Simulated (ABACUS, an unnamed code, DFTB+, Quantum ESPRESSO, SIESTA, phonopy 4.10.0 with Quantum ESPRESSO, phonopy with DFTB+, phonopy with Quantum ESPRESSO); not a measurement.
# Cs3TeI (Pm-3m): zone-centre modes from displaced atoms

Wanted: relaxed cell and Γ modes of Cs3TeI (Pm-3m), from more than one program.

Method: DFT LDA, scalar-relativistic, plane waves, JTH PAW pseudopotentials (first level), in Quantum ESPRESSO 7.5.

The structure was built from a prototype and need not be the compound's stable phase.

### Step 1. Set-up

Symmetry: Pm-3m, No. 221, cubic system. The conventional cell has a = 7.372 Å, b = 7.372 Å, c = 7.372 Å, α = 90.00°, β = 90.00°, γ = 90.00°. Nearest to Te lie 6 Cs at 3.69 Å. Nearest to Cs lie 2 Te at 3.69 Å. Farther neighbours and most contacts between anions are not listed.

### Step 2. A probe with smearing

A cheap run with smearing and empty bands tells whether the crystal has a gap, which sets the smearing width and the k meshes later on.

This step: DFT LDA, scalar-relativistic, plane waves, PAW; PAW set soft_1 (unnamed code).

File input.yaml:

```yaml
crystal:
  lattice:
    - [7.372, 0.0, 0.0]
    - [0.0, 7.372, 0.0]
    - [0.0, 0.0, 7.372]
  atoms:
    - { symbol: I, position: [0.0, 0.0, 0.0] }
    - { symbol: Te, position: [0.5, 0.5, 0.5] }
    - { symbol: Cs, position: [0.5, 0.5, 0.0] }
    - { symbol: Cs, position: [0.5, 0.0, 0.5] }
    - { symbol: Cs, position: [0.0, 0.5, 0.5] }
kpoints:
  mp_grid: { grid: [4, 4, 4] }
hamiltonian:
  xc: lda
  pseudopotentials: { kind: paw, paw: { folder: soft_1 }, xc_functional: pbe }
scf:
  occupations: { method: gaussian, width: 0.1 }
output:
  forces: true
  stress: true
  eigenvalues: true
```

Run with:

```sh
> dft run input.yaml --threads 2 --pin off --max-ram 5120MiB --backend cpu --events-out ev --progress --plain --runs-dir out
```

Numbers of over 12 decimals in the logs are rounded to 6 here.

What it wrote:

```text
Engine: dft, x86_64-unknown-linux-gnu
Pseudopotentials: kind: paw
Pseudopotential: I, paw, valence charge 17, recommended cutoff 420 eV (normal), soft_1/I.paw
Pseudopotential: Te, paw, valence charge 16, recommended cutoff 420 eV (normal), soft_1/Te.paw
Pseudopotential: Cs, paw, valence charge 9, recommended cutoff 420 eV (normal), soft_1/Cs.paw
Functional definition: SPW92
  exchange = slater_x
  correlation = pw_c
Crystal: 5 atoms, lattice volume = 400.642 Å³
Basis set: ecut = 420 eV, 7809 PW (Γ)
Bands: 36, of which v1, the nominal top of the filled ones, is band 30 counted from 1 (29 counted from 0)
Symmetry: 48 space group operations
Space group: Pm-3m (ITA 221), of the structure as read, at distance tolerance 7.4e-5 Å
k-points: 10 of 64
Non-local potential: I, projectors of the file, l = 0: 2, l = 1: 2, l = 2: 2, l = 3: 1
Non-local potential: Te, projectors of the file, l = 0: 2, l = 1: 2, l = 2: 2, l = 3: 1
[...]
--- Forces (eV/Å), atoms counted from 1 ---
  atom   1  I     -0.00000000     0.00000000    -0.00000000
  atom   2  Te     0.00000000    -0.00000000     0.00000000
  atom   3  Cs    -0.00000000    -0.00000000     0.00000000
  atom   4  Cs    -0.00000000    -0.00000000     0.00000000
  atom   5  Cs     0.00000000     0.00000000    -0.00000000
  max |Σ_I F_I| component: 8.20e-29 eV/Å
--- Stress (GPa, compression-positive) ---
       -0.886788       0.000000       0.000000
        0.000000      -0.886788       0.000000
        0.000000       0.000000      -0.886788
  P = ⅓ Tr σ = -0.8868 GPa (-8.868 kbar)
--- Band table (eV; the first three rows and the last of 10) ---
  k-point 0: bands = [... 26 lower, 0.1802, 1.5998, 1.5998, 1.5998, 2.7245, 4.1737, 4.1737, 4.5136, ... 1 higher]
  k-point 1: bands = [... 26 lower, 0.1746, 1.1711, 1.5576, 1.5576, 3.0939, 4.2615, 4.4216, 4.6051, ... 1 higher]
  k-point 2: bands = [... 26 lower, 0.1690, 0.8259, 1.5181, 1.5181, 3.7886, 3.8876, 4.7287, 4.8682, ... 1 higher]
  k-point 9: bands = [... 26 lower, 0.1432, 0.7033, 0.7033, 0.7033, 4.4421, 4.6708, 4.6708, 4.6708, ... 1 higher]
[key lines of the parts left out:]
SCF converged after 10 iterations
Free energy (F): -30702.931277 eV
Fermi energy:    2.167077 eV
```

It took 5.4 s on 2 threads of Intel Xeon Platinum 8488C (Sapphire Rapids), shared host; peak memory 0.68 GiB.

Worked out from the results:

```yaml
pressure: -0.8868 GPa
gap_on_the_k_mesh: 1.125 eV
volume_per_atom: 80.13 Å³
```

A gap of 1.1 eV opens on this mesh, so the crystal is taken as an insulator; the start stands at -0.89 GPa.

### Step 3. Relaxing the cell, Quantum ESPRESSO LDA

A level has its own equilibrium cell, which is sought here; levels that aren't relaxed below take the first one's cell. Plane waves with JTH PAW potentials: the basis doesn't move with the atoms and converges with the cutoff.

This step: DFT LDA, scalar-relativistic, plane waves, JTH PAW pseudopotentials (Quantum ESPRESSO 7.5).

File relax.py:

```python
import os
import numpy as np
from ase.io import read, write
from ase.calculators.espresso import Espresso, EspressoProfile
from ase.constraints import FixSymmetry
from ase.optimize import BFGS
from ase.filters import FrechetCellFilter

def calculator(label):
    return Espresso(profile=EspressoProfile(command='mpirun -n 2 pw.x -nk 2', pseudo_dir=os.path.abspath('pseudo')), directory=label,
                    pseudopotentials={'I': 'I.upf', 'Te': 'Te.upf', 'Cs': 'Cs.upf'}, kpts=(4, 4, 4),
                    input_data=dict(ecutwfc=54.0, ecutrho=270.0, occupations='smearing', smearing='gaussian', degauss=0.002, conv_thr=1e-10,
                                    mixing_beta=0.7, electron_maxstep=200, tprnfor=True, tstress=True))

atoms = read('POSCAR')
atoms.set_constraint(FixSymmetry(atoms, symprec=1e-3))
atoms.calc = calculator('relax')
opt = BFGS(FrechetCellFilter(atoms), trajectory='relax.traj')
if not opt.run(fmax=0.002, steps=80):
    raise RuntimeError('relaxation not converged')
print('cell', atoms.cell.cellpar().round(4), 'volume per atom', round(atoms.get_volume() / len(atoms), 4))
```

File POSCAR:

```
I  Te Cs
 1.0000000000000000
     7.3719999999999999    0.0000000000000000    0.0000000000000000
     0.0000000000000000    7.3719999999999999    0.0000000000000000
     0.0000000000000000    0.0000000000000000    7.3719999999999999
 I   Te  Cs 
   1   1   3
Direct
  0.0000000000000000  0.0000000000000000  0.0000000000000000
  0.4999999999999999  0.4999999999999999  0.4999999999999999
  0.4999999999999999  0.4999999999999999  0.0000000000000000
  0.4999999999999999  0.0000000000000000  0.4999999999999999
  0.0000000000000000  0.4999999999999999  0.4999999999999999
```

Run with:

```sh
> python relax.py
```

What it wrote:

```text
[clock times left out]
Step          Energy          fmax
BFGS:    0   -26248.581554        0.463052
BFGS:    1   -26248.590033        0.453304
BFGS:    2   -26248.742559        0.101713
BFGS:    3   -26248.743731        0.023290
BFGS:    4   -26248.745111        0.000948
cell [ 7.0073  7.0073  7.0073 90.     90.     90.    ] volume per atom 68.8144
```

The steps of the relaxation:

```csv
step,energy less that of the first step (eV),volume (Å³)
1,0.0000,400.64
2,-0.0085,399.05
3,-0.1610,353.93
4,-0.1622,341.85
5,-0.1636,344.07
```

```csv
"conventional cell, symmetrised",before,after,change
a (Å),7.372,7.007,-4.9 %
b (Å),7.372,7.007,-4.9 %
c (Å),7.372,7.007,-4.9 %
volume (Å³/atom),80.13,68.81,-14.1 %
```

The relaxed structure:

```cif
data_structure
_symmetry_space_group_name_H-M 'P 1'
_symmetry_Int_Tables_number 1
_cell_length_a 7.0073
_cell_length_b 7.0073
_cell_length_c 7.0073
_cell_angle_alpha 90.000
_cell_angle_beta 90.000
_cell_angle_gamma 90.000
_cell_volume 344.07
loop_
_atom_site_label
_atom_site_type_symbol
_atom_site_fract_x
_atom_site_fract_y
_atom_site_fract_z
_atom_site_occupancy
I1 I 0.00000 0.00000 0.00000 1
Te2 Te 0.50000 0.50000 0.50000 1
Cs3 Cs 0.50000 0.50000 0.00000 1
Cs4 Cs 0.50000 0.00000 0.50000 1
Cs5 Cs 0.00000 0.50000 0.50000 1
```

Numbers from this step:

```
volume per atom : 68.81 Å³
```

The cutoff is raised for this step, since the stress converges more slowly than the forces and a low one would shrink the cell.

### Step 4. Forces on displaced atoms, Quantum ESPRESSO LDA (own cell)

At the zone centre all cells move alike, so single atoms of the unit cell are moved, by 0.03 Å along the few directions that symmetry leaves unlike.

File forces.py:

```python
import os
import numpy as np
from ase.io import read, write
from ase.calculators.espresso import Espresso, EspressoProfile
from glob import glob

def calculator(label):
    return Espresso(profile=EspressoProfile(command='mpirun -n 2 pw.x -nk 2', pseudo_dir=os.path.abspath('pseudo')), directory=label,
                    pseudopotentials={'I': 'I.upf', 'Te': 'Te.upf', 'Cs': 'Cs.upf'}, kpts=(4, 4, 4),
                    input_data=dict(ecutwfc=40.0, ecutrho=200.0, occupations='smearing', smearing='gaussian', degauss=0.002, conv_thr=1e-10,
                                    mixing_beta=0.7, electron_maxstep=200, tprnfor=True, tstress=False))

forces = []
for name in sorted(glob('POSCAR-*')):
    atoms = read(name, format='vasp')
    atoms.calc = calculator(name.replace('POSCAR', 'disp'))
    forces.append(atoms.get_forces())
    print(name, 'energy', round(atoms.get_potential_energy(), 6), 'eV  largest force', round(float(abs(forces[-1]).max()), 5), 'eV/A', flush=True)
np.save('forces.npy', np.array(forces))
```

File POSCAR:

```
I  Te Cs
 1.0000000000000000
     7.0072839999999994    0.0000000000000000    0.0000000000000000
     0.0000000000000000    7.0072839999999994    0.0000000000000000
     0.0000000000000000    0.0000000000000000    7.0072839999999994
 I   Te  Cs 
   1   1   3
Direct
  0.0000000000000000  0.0000000000000000  0.0000000000000000
  0.5000000000000000  0.5000000000000000  0.5000000000000000
  0.5000000000000000  0.5000000000000000  0.0000000000000000
  0.5000000000000000  0.0000000000000000  0.5000000000000000
  0.0000000000000000  0.5000000000000000  0.5000000000000000
```

File displace.py:

```python
import phonopy
from phonopy.interface.calculator import read_crystal_structure, write_supercells_with_displacements

cell, info = read_crystal_structure('POSCAR', interface_mode='vasp')
ph = phonopy.Phonopy(cell, supercell_matrix=[1, 1, 1], primitive_matrix='P')
ph.generate_displacements(distance=0.03)
write_supercells_with_displacements('vasp', ph.supercell, ph.supercells_with_displacements)
ph.save('phonopy_disp.yaml')
print(len(ph.supercells_with_displacements), 'displaced supercells of', len(ph.supercell), 'atoms')
```

Run with:

```sh
> python displace.py
> python forces.py
```

What it wrote:

```text
POSCAR-001 energy -26248.59611 eV  largest force 0.00859 eV/A
POSCAR-002 energy -26248.594761 eV  largest force 0.08902 eV/A
POSCAR-003 energy -26248.59523 eV  largest force 0.07717 eV/A
```

The largest force components lie between 0.0086 and 0.089 eV/Å. The forces are taken at 40 Ry, well under the cutoff of the relaxation, so they carry a larger basis error.

### Step 5. Force constants by phonopy, Quantum ESPRESSO LDA (own cell)

Forces over shifts give the constants, symmetry fills in the rest, and the drift of the forces is removed so that the acoustic modes vanish at Γ.

File phonons.py:

```python
import numpy as np
import phonopy

ph = phonopy.load('phonopy_disp.yaml', produce_fc=False, is_nac=False)
f = np.load('forces.npy')
ph.forces = f - f.mean(axis=1, keepdims=True)
ph.produce_force_constants()
ph.symmetrize_force_constants()
ph.run_qpoints([[0, 0, 0]])
print('THz', np.round(ph.qpoints.frequencies[0], 3))
ph.set_irreps([0, 0, 0], degeneracy_tolerance=0.05)
ph.show_irreps()
```

Run with:

```sh
> python phonons.py
```

What it wrote:

```text
THz [-1.131 -1.131 -1.131 -0.783 -0.783 -0.783 -0.     0.     0.     0.81
  0.81   0.81   3.411  3.411  3.411]

-------------------------------
  Irreducible representations
-------------------------------
q-point: [0. 0. 0.]
Point group: m-3m
Point group at q-point: m-3m

Original rotation matrices:

     1         2         3         4         5         6
 --------  --------  --------  --------  --------  --------
  1  0  0  -1  0  0   0 -1  0   0  1  0  -1  0  0   1  0  0
  0  1  0   0 -1  0   1  0  0  -1  0  0   0 -1  0   0  1  0
  0  0  1   0  0 -1   0  0  1   0  0 -1   0  0  1   0  0 -1

     7         8         9        10        11        12
 --------  --------  --------  --------  --------  --------
  0  1  0   0 -1  0   1  0  0  -1  0  0   0 -1  0   0  1  0
 -1  0  0   1  0  0   0 -1  0   0  1  0  -1  0  0   1  0  0
  0  0  1   0  0 -1   0  0 -1   0  0  1   0  0 -1   0  0  1

    13        14        15        16        17        18
 --------  --------  --------  --------  --------  --------
 -1  0  0   1  0  0   0  1  0   0 -1  0   0  0  1   0  0 -1
  0  1  0   0 -1  0   1  0  0  -1  0  0   1  0  0  -1  0  0
  0  0 -1   0  0  1   0  0 -1   0  0  1   0  1  0   0 -1  0

    19        20        21        22        23        24
 --------  --------  --------  --------  --------  --------
  0  0  1   0  0 -1   0  0  1   0  0 -1   0  0  1   0  0 -1
  0 -1  0   0  1  0  -1  0  0   1  0  0   0  1  0   0 -1  0
  1  0  0  -1  0  0   0 -1  0   0  1  0  -1  0  0   1  0  0

    25        26        27        28        29        30
 --------  --------  --------  --------  --------  --------
  0  0 -1   0  0  1   0  0 -1   0  0  1   0  0 -1   0  0  1
  1  0  0  -1  0  0   0 -1  0   0  1  0  -1  0  0   1  0  0
  0 -1  0   0  1  0  -1  0  0   1  0  0   0  1  0   0 -1  0

    31        32        33        34        35        36
 --------  --------  --------  --------  --------  --------
  0  0 -1   0  0  1   0  1  0   0 -1  0   1  0  0  -1  0  0
[...]
37        38        39        40        41        42
 --------  --------  --------  --------  --------  --------
[...]
43        44        45        46        47        48
 --------  --------  --------  --------  --------  --------
[...]
Transformation matrix:

 1.000  0.000  0.000
 0.000  1.000  0.000
 0.000  0.000  1.000

Rotation matrices after transformation matrix:

     E         i        C4        S4       C4^2       sgh
 --------  --------  --------  --------  --------  --------
[...]
C4        S4       C4^2       sgh       C2        sgd
 --------  --------  --------  --------  --------  --------
[...]
C4^2       sgh       C2        sgd       C3        S6
 --------  --------  --------  --------  --------  --------
[...]
C2        sgd       C3        S6        C4        S4
 --------  --------  --------  --------  --------  --------
[...]
C3        S6        C2        sgd       C3        S6
 --------  --------  --------  --------  --------  --------
[...]
C4        S4        C3        S6        C4        S4
 --------  --------  --------  --------  --------  --------
[...]
0  1  0   0 -1  0   0  0  1   0  0 -1   0  0  1   0  0 -1
  1  0  0  -1  0  0   1  0  0  -1  0  0   0 -1  0   0  1  0

    C3        S6        C2        sgd       C3        S6
 --------  --------  --------  --------  --------  --------
  0 -1  0   0  1  0  -1  0  0   1  0  0   0 -1  0   0  1  0
  0  0  1   0  0 -1   0  0  1   0  0 -1   0  0 -1   0  0  1
 -1  0  0   1  0  0   0  1  0   0 -1  0   1  0  0  -1  0  0

    C2        sgd       C3        S6        C4        S4
 --------  --------  --------  --------  --------  --------
 -1  0  0   1  0  0   0  1  0   0 -1  0   1  0  0  -1  0  0
  0  0 -1   0  0  1   0  0 -1   0  0  1   0  0 -1   0  0  1
  0 -1  0   0  1  0  -1  0  0   1  0  0   0  1  0   0 -1  0

Character table:

  1 (  -1.131): T1u
    ( 3,   0.0) ( 3, 180.0) ( 1,   0.0) ( 1, 180.0) ( 1, 180.0) ( 1,   0.0)
    ( 1,   0.0) ( 1, 180.0) ( 1, 180.0) ( 1,   0.0) ( 1, 180.0) ( 1,   0.0)
    ( 1, 180.0) ( 1,   0.0) ( 1, 180.0) ( 1,   0.0) ( 0,   0.0) ( 0,   0.0)
    ( 1, 180.0) ( 1,   0.0) ( 0,   0.0) ( 0,   0.0) ( 1,   0.0) ( 1, 180.0)
    ( 0,   0.0) ( 0,   0.0) ( 1, 180.0) ( 1,   0.0) ( 0,   0.0) ( 0,   0.0)
    ( 1,   0.0) ( 1, 180.0) ( 0,   0.0) ( 0,   0.0) ( 1,   0.0) ( 1, 180.0)
    ( 0,   0.0) ( 0,   0.0) ( 1, 180.0) ( 1,   0.0) ( 0,   0.0) ( 0,   0.0)
    ( 1, 180.0) ( 1,   0.0) ( 0,   0.0) ( 0,   0.0) ( 1,   0.0) ( 1, 180.0)

  4 (  -0.783): T2u
    ( 3,   0.0) ( 3, 180.0) ( 1, 180.0) ( 1,   0.0) ( 1, 180.0) ( 1,   0.0)
    ( 1, 180.0) ( 1,   0.0) ( 1, 180.0) ( 1,   0.0) ( 1,   0.0) ( 1, 180.0)
    ( 1, 180.0) ( 1,   0.0) ( 1,   0.0) ( 1, 180.0) ( 0,   0.0) ( 0,   0.0)
    ( 1,   0.0) ( 1, 180.0) ( 0,   0.0) ( 0,   0.0) ( 1, 180.0) ( 1,   0.0)
    ( 0,   0.0) ( 0,   0.0) ( 1,   0.0) ( 1, 180.0) ( 0,   0.0) ( 0,   0.0)
    ( 1, 180.0) ( 1,   0.0) ( 0,   0.0) ( 0,   0.0) ( 1, 180.0) ( 1,   0.0)
    ( 0,   0.0) ( 0,   0.0) ( 1,   0.0) ( 1, 180.0) ( 0,   0.0) ( 0,   0.0)
    ( 1,   0.0) ( 1, 180.0) ( 0,   0.0) ( 0,   0.0) ( 1, 180.0) ( 1,   0.0)

  7 (   0.000): T1u
[...]
10 (   0.810): T1u
[...]
13 (   3.411): T1u
    ( 3,   0.0) ( 3, 180.0) ( 1,   0.0) ( 1, 180.0) ( 1, 180.0) ( 1,   0.0)
    ( 1,   0.0) ( 1, 180.0) ( 1, 180.0) ( 1,   0.0) ( 1, 180.0) ( 1,   0.0)
    ( 1, 180.0) ( 1,   0.0) ( 1, 180.0) ( 1,   0.0) ( 0,   0.0) ( 0,   0.0)
    ( 1, 180.0) ( 1,   0.0) ( 0,   0.0) ( 0,   0.0) ( 1,   0.0) ( 1, 180.0)
    ( 0,   0.0) ( 0,   0.0) ( 1, 180.0) ( 1,   0.0) ( 0,   0.0) ( 0,   0.0)
    ( 1,   0.0) ( 1, 180.0) ( 0,   0.0) ( 0,   0.0) ( 1,   0.0) ( 1, 180.0)
    ( 0,   0.0) ( 0,   0.0) ( 1, 180.0) ( 1,   0.0) ( 0,   0.0) ( 0,   0.0)
    ( 1, 180.0) ( 1,   0.0) ( 0,   0.0) ( 0,   0.0) ( 1,   0.0) ( 1, 180.0)
```

Numbers from this step:

```yaml
highest_optical_zone_centre_mode_no_lo_to_term: 113.8 cm⁻¹
lowest_optical_zone_centre_mode: -37.74 cm⁻¹
```

No LO-TO term; unit eigenvectors of the mass-weighted matrix. The modes at Γ (shares of kinetic energy by element, %) (negative means imaginary):

```csv
mode,frequency (cm⁻¹),symmetry,I %,Te %,Cs %
1,-37.7,T1u,54,2,44
2,-37.7,T1u,54,2,44
3,-37.7,T1u,54,2,44
4,-26.1,T2u,0,0,100
5,-26.1,T2u,0,0,100
6,-26.1,T2u,0,0,100
7,0.0,T1u,19,20,61
8,0.0,T1u,19,20,61
9,0.0,T1u,19,20,61
10,27.0,T1u,27,35,38
11,27.0,T1u,27,35,38
12,27.0,T1u,27,35,38
13,113.8,T1u,0,43,57
14,113.8,T1u,0,43,57
15,113.8,T1u,0,43,57
```

Displacements in mode 2 (-37.7 cm⁻¹), the largest set to 1:
```
I1   0.00  1.00  0.23
Te2  0.00  0.20  0.05
Cs3  0.00 -0.62  0.02
Cs4  0.00  0.10 -0.14
Cs5  0.00 -0.62 -0.14
```

Displacements in mode 14 (113.8 cm⁻¹), the largest set to 1:
```
I1   0.00 -0.01 -0.01
Te2  0.00 -0.89 -0.77
Cs3  0.00 -0.07  0.87
Cs4  0.00  1.00 -0.06
Cs5  0.00 -0.07 -0.06
```

The lowest optical mode at Γ is imaginary, 38i cm⁻¹.

### Step 6. Relaxing the cell, ABACUS LDA

A level has its own equilibrium cell, which is sought here; levels that aren't relaxed below take the first one's cell. Plane waves with PseudoDojo NC potentials: the basis doesn't move with the atoms and converges with the cutoff.

This step: DFT LDA, scalar-relativistic, plane waves, PseudoDojo norm-conserving pseudopotentials (ABACUS 3.10.1).

File relax.py:

```python
import os
import numpy as np
from ase.io import read, write
import re
import subprocess
from ase.calculators.calculator import Calculator, all_changes
from ase.data import atomic_masses, atomic_numbers
from ase.units import Bohr, GPa
from ase.constraints import FixSymmetry
from ase.optimize import BFGS
from ase.filters import FrechetCellFilter

INPUT = """INPUT_PARAMETERS
calculation scf
basis_type pw
dft_functional lda
ecutwfc 86.0
pseudo_dir ../pseudo
smearing_method gauss
smearing_sigma 0.002
scf_thr 1e-10
scf_nmax 200
mixing_type broyden
mixing_beta 0.5
symmetry 1
cal_force 1
cal_stress 1
"""
KPT = "K_POINTS\n0\nGamma\n4 4 4 0 0 0\n"


class Abacus(Calculator):
    implemented_properties = ['energy', 'free_energy', 'forces', 'stress']

    def calculate(self, atoms=None, properties=None, system_changes=all_changes):
        super().calculate(atoms, properties, system_changes)
        a, d = self.atoms, self.directory
        elements = list(dict.fromkeys(a.symbols))
        stru = 'ATOMIC_SPECIES\n' + ''.join(f'{e} {atomic_masses[atomic_numbers[e]]:.4f} {e}.upf\n' for e in elements)
        stru += f'\nLATTICE_CONSTANT\n{1 / Bohr:.10f}\n\nLATTICE_VECTORS\n' + ''.join('%.10f %.10f %.10f\n' % tuple(v) for v in a.cell)
        stru += '\nATOMIC_POSITIONS\nDirect\n'
        for e in elements:
            x = a.get_scaled_positions(wrap=False)[a.symbols == e]
            stru += f'\n{e}\n0.0\n{len(x)}\n' + ''.join('%.10f %.10f %.10f 1 1 1\n' % tuple(v) for v in x)
        os.makedirs(d, exist_ok=True)
        for name, text in (('INPUT', INPUT), ('KPT', KPT), ('STRU', stru)):
            open(f'{d}/{name}', 'w').write(text)
        subprocess.run('abacus > abacus.out', shell=True, cwd=d, check=True)
        log = open(f'{d}/OUT.ABACUS/running_scf.log').read()
        if 'convergence has not been achieved' in log:
            raise RuntimeError('SCF not converged')
        rows = lambda head, n, k: np.array([l.split()[-3:] for l in log.split(head)[-1].split('\n') if len(l.split()) == k and re.search(r'\d\.\d', l)][:n], float)
        self.results['energy'] = self.results['free_energy'] = float(re.findall(r'!FINAL_ETOT_IS\s+(\S+)', log)[-1])
        self.results['forces'] = rows('TOTAL-FORCE (eV/Angstrom)', len(a), 4)
        if 'TOTAL-STRESS' in log:
            self.results['stress'] = -rows('TOTAL-STRESS (KBAR)', 3, 3).flat[[0, 4, 8, 5, 2, 1]] * 0.1 * GPa


def calculator(label):
    return Abacus(directory=label)

atoms = read('POSCAR')
atoms.set_constraint(FixSymmetry(atoms, symprec=1e-3))
atoms.calc = calculator('relax')
opt = BFGS(FrechetCellFilter(atoms), trajectory='relax.traj')
if not opt.run(fmax=0.002, steps=80):
    raise RuntimeError('relaxation not converged')
print('cell', atoms.cell.cellpar().round(4), 'volume per atom', round(atoms.get_volume() / len(atoms), 4))
```

POSCAR is that of step 4.

Run with:

```sh
> OMP_NUM_THREADS=2 python relax.py
```

What it wrote:

```text
Info: Local MPI proc number: 1,OpenMP thread number: 2,Total thread number: 2,Local thread limit: 192
```

The run was cut off at its time limit.

The time allotted to this level ran out, so this level gives no phonons.

(Continued in part 2 of 2.)

[Host names and launcher messages were left out of these logs when they were recorded.]

[Logs are printed without paths, hosts, clocks, repeated set-up lines and the standing remarks that a program may print on its own settings, such as how far it seeks lower states.]

[Hosts, paths, dates, database ids (printed as entryN), source tags and the programs' standing remarks are cut or masked in the printed files.]
